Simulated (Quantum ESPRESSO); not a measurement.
# ZrN(001): a series in the number of layers, part 5 of 8

Wanted: a table for ZrN(001) against the number of layers, and what can be fitted to it.

Quantum ESPRESSO 7.5; plane-wave DFT, PBE, GBRV ultrasoft pseudopotentials.

So far. Step 5 (Self-consistent run, 3 layers): The vacuum levels are read from the outermost 0.7 Å of the cell on either side. Step 5 (Self-consistent run, 3 layers): Inside the slab this potential holds the local part of the pseudopotentials, which can be repulsive at the nuclei; only its value in the vacuum has a meaning of its own.

## (6) Relaxing the ions, 4 layers

System of this step: ZrN(001), 4 layers. The cell holds 8 atoms: 4 Zr and 4 N. Cell: a = 3.247 Å, b = 3.247 Å, c = 22.887 Å, α = 90.0°, β = 90.0°, γ = 90.0°. It derives from ZrN. Vacuum lies along c.

Input file m1.relax.in:

```
&control
  prefix = 'm1.relax'
  outdir = './out'
  pseudo_dir = './pseudo'
  nstep = 40
  forc_conv_thr = 0.001
  calculation = 'relax'
/
&system
  ibrav = 0
  nat = 8
  ntyp = 2
  ecutwfc = 40
  ecutrho = 200
  occupations = 'smearing'
  smearing = 'mv'
  degauss = 0.02
/
&electrons
  conv_thr = 1e-08
  mixing_beta = 0.4
  electron_maxstep = 120
  mixing_mode = 'local-TF'
/
&ions
/
ATOMIC_SPECIES
  Zr  91.2240  zr_pbe_v1.uspp.F.UPF
  N   14.0070  n_pbe_v1.2.uspp.F.UPF
CELL_PARAMETERS angstrom
  3.24679506600000 0.00000000000000 0.00000000000000
  0.00000000000000 3.24679506600000 0.00000000000000
  0.00000000000000 0.00000000000000 22.88737381617391
ATOMIC_POSITIONS crystal
  Zr  0.000000000000 0.000000000000 0.349344978166
  N   0.500000000000 0.500000000000 0.349344978166
  Zr  0.500000000000 0.500000000000 0.449781659389
  N   0.000000000000 0.000000000000 0.449781659389
  Zr  0.000000000000 0.000000000000 0.550218340611
  N   0.500000000000 0.500000000000 0.550218340611
  Zr  0.500000000000 0.500000000000 0.650655021834
  N   0.000000000000 0.000000000000 0.650655021834
K_POINTS automatic
  10 10 1 0 0 0
```

The run is started by

```sh
> OMP_NUM_THREADS=1 mpirun -n 4 pw.x -nk 4 -in m1.relax.in > m1.relax.out
```

The log of the run:

```text
[banner, memory and clock lines left out]
Program PWSCF v.7.5 starts
[...]
Message from routine setup:
[...]
number of electrons       =        68.00
     number of Kohn-Sham states=           41
     kinetic-energy cutoff     =      40.0000  Ry
     charge density cutoff     =     200.0000  Ry
[...]
number of k points=    21  Marzari-Vanderbilt smearing, width (Ry)=  0.0200
[...]
Dense  grid:    77819 G-vectors     FFT dimensions: (  30,  30, 200)
[...]
negative rho (up, down):  2.484E-01 0.000E+00
     Starting wfcs are   68 randomized atomic wfcs
[...]
negative rho (up, down):  2.462E-01 0.000E+00
[...]
estimated scf accuracy    <       3.69610871 Ry
[...]
negative rho (up, down):  2.478E-01 0.000E+00
[...]
estimated scf accuracy    <       1.38642919 Ry
[...]
negative rho (up, down):  2.560E-01 0.000E+00
[...]
estimated scf accuracy    <       0.35875969 Ry
[...]
negative rho (up, down):  2.662E-01 0.000E+00
[...]
estimated scf accuracy    <       0.20920273 Ry
[...]
negative rho (up, down):  2.567E-01 0.000E+00
[...]
estimated scf accuracy    <       0.08075642 Ry
[...]
negative rho (up, down):  2.561E-01 0.000E+00
[...]
estimated scf accuracy    <       0.07902203 Ry
[...]
negative rho (up, down):  2.562E-01 0.000E+00
[...]
estimated scf accuracy    <       0.05335927 Ry
[...]
negative rho (up, down):  2.589E-01 0.000E+00
[...]
estimated scf accuracy    <       0.03897787 Ry
[...]
negative rho (up, down):  2.663E-01 0.000E+00
[...]
estimated scf accuracy    <       0.04701026 Ry
[...]
negative rho (up, down):  2.646E-01 0.000E+00
[...]
estimated scf accuracy    <       0.03178953 Ry
[...]
negative rho (up, down):  2.682E-01 0.000E+00
[...]
estimated scf accuracy    <       0.04625339 Ry
[...]
negative rho (up, down):  2.615E-01 0.000E+00
[...]
estimated scf accuracy    <       0.02429634 Ry
[...]
negative rho (up, down):  2.598E-01 0.000E+00
[...]
estimated scf accuracy    <       0.00442638 Ry
[...]
negative rho (up, down):  2.566E-01 0.000E+00
[...]
estimated scf accuracy    <       0.00221460 Ry
[...]
negative rho (up, down):  2.567E-01 0.000E+00
[...]
estimated scf accuracy    <       0.00026577 Ry
[...]
negative rho (up, down):  2.566E-01 0.000E+00
[...]
estimated scf accuracy    <       0.00004593 Ry
[...]
negative rho (up, down):  2.565E-01 0.000E+00
[...]
estimated scf accuracy    <       0.00000355 Ry
[...]
negative rho (up, down):  2.565E-01 0.000E+00
[...]
estimated scf accuracy    <       0.00000232 Ry
[...]
negative rho (up, down):  2.565E-01 0.000E+00
[...]
estimated scf accuracy    <       0.00000093 Ry
[...]
negative rho (up, down):  2.565E-01 0.000E+00
[...]
estimated scf accuracy    <       0.00000041 Ry
[...]
negative rho (up, down):  2.566E-01 0.000E+00
[...]
estimated scf accuracy    <       0.00000002 Ry
[...]
negative rho (up, down):  2.566E-01 0.000E+00
[...]
the Fermi energy is     5.7143 ev
!    total energy              =    -478.04959144 Ry
     estimated scf accuracy    <          7.9E-09 Ry
     smearing contrib. (-TS)   =      -0.00116659 Ry
     internal energy E=F+TS    =    -478.04842484 Ry
[...]
one-electron contribution =   -4110.65155030 Ry
     hartree contribution      =    2067.86074788 Ry
     xc contribution           =     -92.88774981 Ry
     ewald contribution        =    1657.63012739 Ry
     convergence has been achieved in  22 iterations
     negative rho (up, down):  2.566E-01 0.000E+00
[...]
Total force =     0.104962     Total SCF correction =     0.000238
[...]
negative rho (up, down):  2.561E-01 0.000E+00
[...]
negative rho (up, down):  2.561E-01 0.000E+00
[...]
estimated scf accuracy    <       0.00181390 Ry
[...]
negative rho (up, down):  2.561E-01 0.000E+00
[...]
estimated scf accuracy    <       0.00100769 Ry
[...]
negative rho (up, down):  2.560E-01 0.000E+00
[...]
estimated scf accuracy    <       0.00008469 Ry
[...]
negative rho (up, down):  2.560E-01 0.000E+00
[...]
estimated scf accuracy    <       0.00004385 Ry
[...]
negative rho (up, down):  2.560E-01 0.000E+00
[...]
estimated scf accuracy    <       0.00003439 Ry
[...]
negative rho (up, down):  2.560E-01 0.000E+00
[...]
estimated scf accuracy    <       0.00006562 Ry
[...]
negative rho (up, down):  2.561E-01 0.000E+00
[...]
estimated scf accuracy    <       0.00002291 Ry
[...]
negative rho (up, down):  2.561E-01 0.000E+00
[...]
estimated scf accuracy    <       0.00001831 Ry
[...]
negative rho (up, down):  2.561E-01 0.000E+00
[...]
estimated scf accuracy    <       0.00000533 Ry
[...]
negative rho (up, down):  2.561E-01 0.000E+00
[...]
estimated scf accuracy    <       0.00000076 Ry
[...]
negative rho (up, down):  2.562E-01 0.000E+00
[...]
estimated scf accuracy    <       0.00000006 Ry
[...]
negative rho (up, down):  2.562E-01 0.000E+00
[...]
estimated scf accuracy    <       0.00000006 Ry
[...]
negative rho (up, down):  2.562E-01 0.000E+00
[...]
estimated scf accuracy    <       0.00000005 Ry
[...]
negative rho (up, down):  2.562E-01 0.000E+00
[...]
the Fermi energy is     5.7894 ev
!    total energy              =    -478.05912919 Ry
     estimated scf accuracy    <          2.2E-09 Ry
     smearing contrib. (-TS)   =      -0.00148965 Ry
     internal energy E=F+TS    =    -478.05763954 Ry
[...]
one-electron contribution =   -4130.14344698 Ry
     hartree contribution      =    2077.82386861 Ry
     xc contribution           =     -92.92297472 Ry
     ewald contribution        =    1667.18491354 Ry
     convergence has been achieved in  14 iterations
     negative rho (up, down):  2.562E-01 0.000E+00
[...]
Total force =     0.075941     Total SCF correction =     0.000110
[...]
negative rho (up, down):  2.521E-01 0.000E+00
[...]
negative rho (up, down):  2.521E-01 0.000E+00
[...]
estimated scf accuracy    <       0.00145086 Ry
[...]
negative rho (up, down):  2.521E-01 0.000E+00
[...]
estimated scf accuracy    <       0.00076187 Ry
[...]
negative rho (up, down):  2.520E-01 0.000E+00
[...]
estimated scf accuracy    <       0.00008949 Ry
[...]
negative rho (up, down):  2.520E-01 0.000E+00
[...]
estimated scf accuracy    <       0.00003681 Ry
[...]
negative rho (up, down):  2.520E-01 0.000E+00
[...]
one-electron contribution =   -4152.71663024 Ry
     hartree contribution      =    2089.29581015 Ry
     xc contribution           =     -92.96284578 Ry
     ewald contribution        =    1678.31966502 Ry
     convergence has been achieved in  14 iterations
     negative rho (up, down):  2.522E-01 0.000E+00
[...]
Total force =     0.038526     Total SCF correction =     0.000081
[...]
negative rho (up, down):  2.546E-01 0.000E+00
[...]
negative rho (up, down):  2.546E-01 0.000E+00
[...]
estimated scf accuracy    <       0.00092313 Ry
[...]
negative rho (up, down):  2.547E-01 0.000E+00
[...]
estimated scf accuracy    <       0.00038494 Ry
[...]
negative rho (up, down):  2.546E-01 0.000E+00
[...]
estimated scf accuracy    <       0.00003081 Ry
[...]
negative rho (up, down):  2.546E-01 0.000E+00
[...]
estimated scf accuracy    <       0.00000965 Ry
[...]
negative rho (up, down):  2.547E-01 0.000E+00
[...]
estimated scf accuracy    <       0.00000249 Ry
[...]
negative rho (up, down):  2.547E-01 0.000E+00
[...]
estimated scf accuracy    <       0.00000360 Ry
[...]
negative rho (up, down):  2.547E-01 0.000E+00
[...]
estimated scf accuracy    <       0.00000090 Ry
[...]
negative rho (up, down):  2.548E-01 0.000E+00
[...]
estimated scf accuracy    <       0.00000037 Ry
[...]
negative rho (up, down):  2.548E-01 0.000E+00
[...]
estimated scf accuracy    <       0.00000056 Ry
[...]
negative rho (up, down):  2.548E-01 0.000E+00
[...]
estimated scf accuracy    <       0.00000003 Ry
[...]
negative rho (up, down):  2.548E-01 0.000E+00
[...]
estimated scf accuracy    <          6.9E-09 Ry
[...]
negative rho (up, down):  2.548E-01 0.000E+00
[...]
estimated scf accuracy    <          4.6E-09 Ry
[...]
negative rho (up, down):  2.548E-01 0.000E+00
[...]
estimated scf accuracy    <          2.6E-09 Ry
[...]
negative rho (up, down):  2.548E-01 0.000E+00
[...]
the Fermi energy is     5.8353 ev
!    total energy              =    -478.06747942 Ry
     estimated scf accuracy    <          1.1E-10 Ry
     smearing contrib. (-TS)   =      -0.00164568 Ry
     internal energy E=F+TS    =    -478.06583374 Ry
[...]
one-electron contribution =   -4177.78682575 Ry
     hartree contribution      =    2101.84581469 Ry
     xc contribution           =     -93.00154521 Ry
     ewald contribution        =    1690.87672254 Ry
     convergence has been achieved in  14 iterations
     negative rho (up, down):  2.548E-01 0.000E+00
[...]
Total force =     0.018565     Total SCF correction =     0.000025
[...]
negative rho (up, down):  2.539E-01 0.000E+00
[...]
negative rho (up, down):  2.539E-01 0.000E+00
[...]
estimated scf accuracy    <       0.00011933 Ry
[...]
negative rho (up, down):  2.538E-01 0.000E+00
[...]
estimated scf accuracy    <       0.00006345 Ry
[...]
negative rho (up, down):  2.538E-01 0.000E+00
[...]
estimated scf accuracy    <       0.00000194 Ry
[...]
negative rho (up, down):  2.539E-01 0.000E+00
[...]
estimated scf accuracy    <       0.00000071 Ry
[...]
negative rho (up, down):  2.538E-01 0.000E+00
[...]
estimated scf accuracy    <       0.00000056 Ry
[...]
negative rho (up, down):  2.538E-01 0.000E+00
[...]
estimated scf accuracy    <       0.00000018 Ry
[...]
negative rho (up, down):  2.538E-01 0.000E+00
[...]
estimated scf accuracy    <       0.00000002 Ry
[...]
negative rho (up, down):  2.538E-01 0.000E+00
[...]
estimated scf accuracy    <       0.00000002 Ry
[...]
negative rho (up, down):  2.538E-01 0.000E+00
[...]
estimated scf accuracy    <          7.8E-09 Ry
[...]
negative rho (up, down):  2.539E-01 0.000E+00
[...]
estimated scf accuracy    <          2.0E-09 Ry
[...]
negative rho (up, down):  2.539E-01 0.000E+00
[...]
the Fermi energy is     5.8436 ev
!    total energy              =    -478.06772432 Ry
     estimated scf accuracy    <          7.0E-10 Ry
     smearing contrib. (-TS)   =      -0.00165471 Ry
     internal energy E=F+TS    =    -478.06606961 Ry
[...]
one-electron contribution =   -4176.23231009 Ry
     hartree contribution      =    2101.07888530 Ry
     xc contribution           =     -92.99539838 Ry
     ewald contribution        =    1690.08275355 Ry
     convergence has been achieved in  11 iterations
     negative rho (up, down):  2.539E-01 0.000E+00
[...]
Total force =     0.010791     Total SCF correction =     0.000090
[...]
negative rho (up, down):  2.538E-01 0.000E+00
[...]
negative rho (up, down):  2.538E-01 0.000E+00
[...]
estimated scf accuracy    <       0.00031762 Ry
[...]
negative rho (up, down):  2.538E-01 0.000E+00
[...]
estimated scf accuracy    <       0.00016495 Ry
[...]
negative rho (up, down):  2.538E-01 0.000E+00
[...]
estimated scf accuracy    <       0.00001001 Ry
[...]
negative rho (up, down):  2.538E-01 0.000E+00
[...]
estimated scf accuracy    <       0.00000115 Ry
[...]
negative rho (up, down):  2.538E-01 0.000E+00
[...]
estimated scf accuracy    <       0.00000228 Ry
[...]
negative rho (up, down):  2.538E-01 0.000E+00
[...]
estimated scf accuracy    <       0.00000012 Ry
[...]
negative rho (up, down):  2.538E-01 0.000E+00
[...]
estimated scf accuracy    <          8.3E-09 Ry
[...]
negative rho (up, down):  2.538E-01 0.000E+00
[...]
estimated scf accuracy    <          3.3E-09 Ry
[...]
negative rho (up, down):  2.538E-01 0.000E+00
[...]
estimated scf accuracy    <          6.5E-09 Ry
[...]
negative rho (up, down):  2.538E-01 0.000E+00
[...]
estimated scf accuracy    <          5.2E-09 Ry
[...]
negative rho (up, down):  2.538E-01 0.000E+00
[...]
estimated scf accuracy    <          2.1E-09 Ry
[...]
negative rho (up, down):  2.538E-01 0.000E+00
[...]
estimated scf accuracy    <          7.3E-10 Ry
[...]
negative rho (up, down):  2.538E-01 0.000E+00
[...]
the Fermi energy is     5.8443 ev
!    total energy              =    -478.06790543 Ry
     estimated scf accuracy    <          4.8E-11 Ry
     smearing contrib. (-TS)   =      -0.00171475 Ry
     internal energy E=F+TS    =    -478.06619068 Ry
[...]
one-electron contribution =   -4180.05786028 Ry
     hartree contribution      =    2102.98678739 Ry
     xc contribution           =     -92.99487340 Ry
     ewald contribution        =    1691.99975561 Ry
     convergence has been achieved in  13 iterations
     negative rho (up, down):  2.538E-01 0.000E+00
[...]
Total force =     0.006195     Total SCF correction =     0.000028
[...]
negative rho (up, down):  2.540E-01 0.000E+00
[...]
negative rho (up, down):  2.540E-01 0.000E+00
[...]
estimated scf accuracy    <       0.00026463 Ry
[...]
negative rho (up, down):  2.540E-01 0.000E+00
[...]
estimated scf accuracy    <       0.00014101 Ry
[...]
negative rho (up, down):  2.540E-01 0.000E+00
[...]
estimated scf accuracy    <       0.00001130 Ry
[...]
negative rho (up, down):  2.540E-01 0.000E+00
[...]
estimated scf accuracy    <       0.00000086 Ry
[...]
negative rho (up, down):  2.540E-01 0.000E+00
[...]
estimated scf accuracy    <       0.00000154 Ry
[...]
negative rho (up, down):  2.540E-01 0.000E+00
[...]
estimated scf accuracy    <       0.00000003 Ry
[...]
negative rho (up, down):  2.540E-01 0.000E+00
[...]
estimated scf accuracy    <          7.6E-09 Ry
[...]
negative rho (up, down):  2.540E-01 0.000E+00
[...]
estimated scf accuracy    <          3.9E-09 Ry
[...]
negative rho (up, down):  2.540E-01 0.000E+00
[...]
estimated scf accuracy    <          2.6E-09 Ry
[...]
negative rho (up, down):  2.540E-01 0.000E+00
[...]
estimated scf accuracy    <          1.1E-09 Ry
[...]
negative rho (up, down):  2.540E-01 0.000E+00
[...]
```

Wall time 11 min (4 MPI ranks of Arm Neoverse V1, shared host); peak memory 0.69 GiB.

The steps of the relaxation:

```tsv
step	energy less that of the first step (eV)	largest force (eV/Å)
1	0.0000	1.5321
2	-0.1298	1.1356
3	-0.2180	0.5861
4	-0.2434	0.2655
5	-0.2467	0.1794
6	-0.2492	0.0819
7	-0.2503	0.0667
8	-0.2508	0.0679
9	-0.2513	0.0683
10	-0.2518	0.0495
11	-0.2520	0.0231
```

The atoms that moved most (Å):

```tsv
atom	dx	dy	dz	length
Zr1	0.000	0.000	0.115	0.115
Zr7	0.000	0.000	-0.115	0.115
N4	0.000	0.000	-0.037	0.037
N6	0.000	0.000	0.037	0.037
N8	0.000	0.000	0.037	0.037
N2	0.000	0.000	-0.037	0.037
Zr5	0.000	0.000	-0.030	0.030
Zr3	0.000	0.000	0.030	0.030
```

The relaxation lowers the energy by 32 meV an atom.

Numbers from this step:

```
free energy  : -6504.4481 eV
Fermi energy : 5.851 eV
```

(Part 5 of 8 ends here.)

[Logs are printed without paths, hosts, clocks, repeated set-up lines and the standing remarks that a program may print on its own settings, such as how far it seeks lower states.]

[Hosts, paths, dates, database ids (printed as entryN), source tags and the programs' standing remarks are cut or masked in the printed files.]

[Maps of the electrostatic potential energy from the unnamed code leave out the sawtooth potential of an applied field or a dipole correction, so their vacuum need not be flat; planar profiles and work functions include it.]
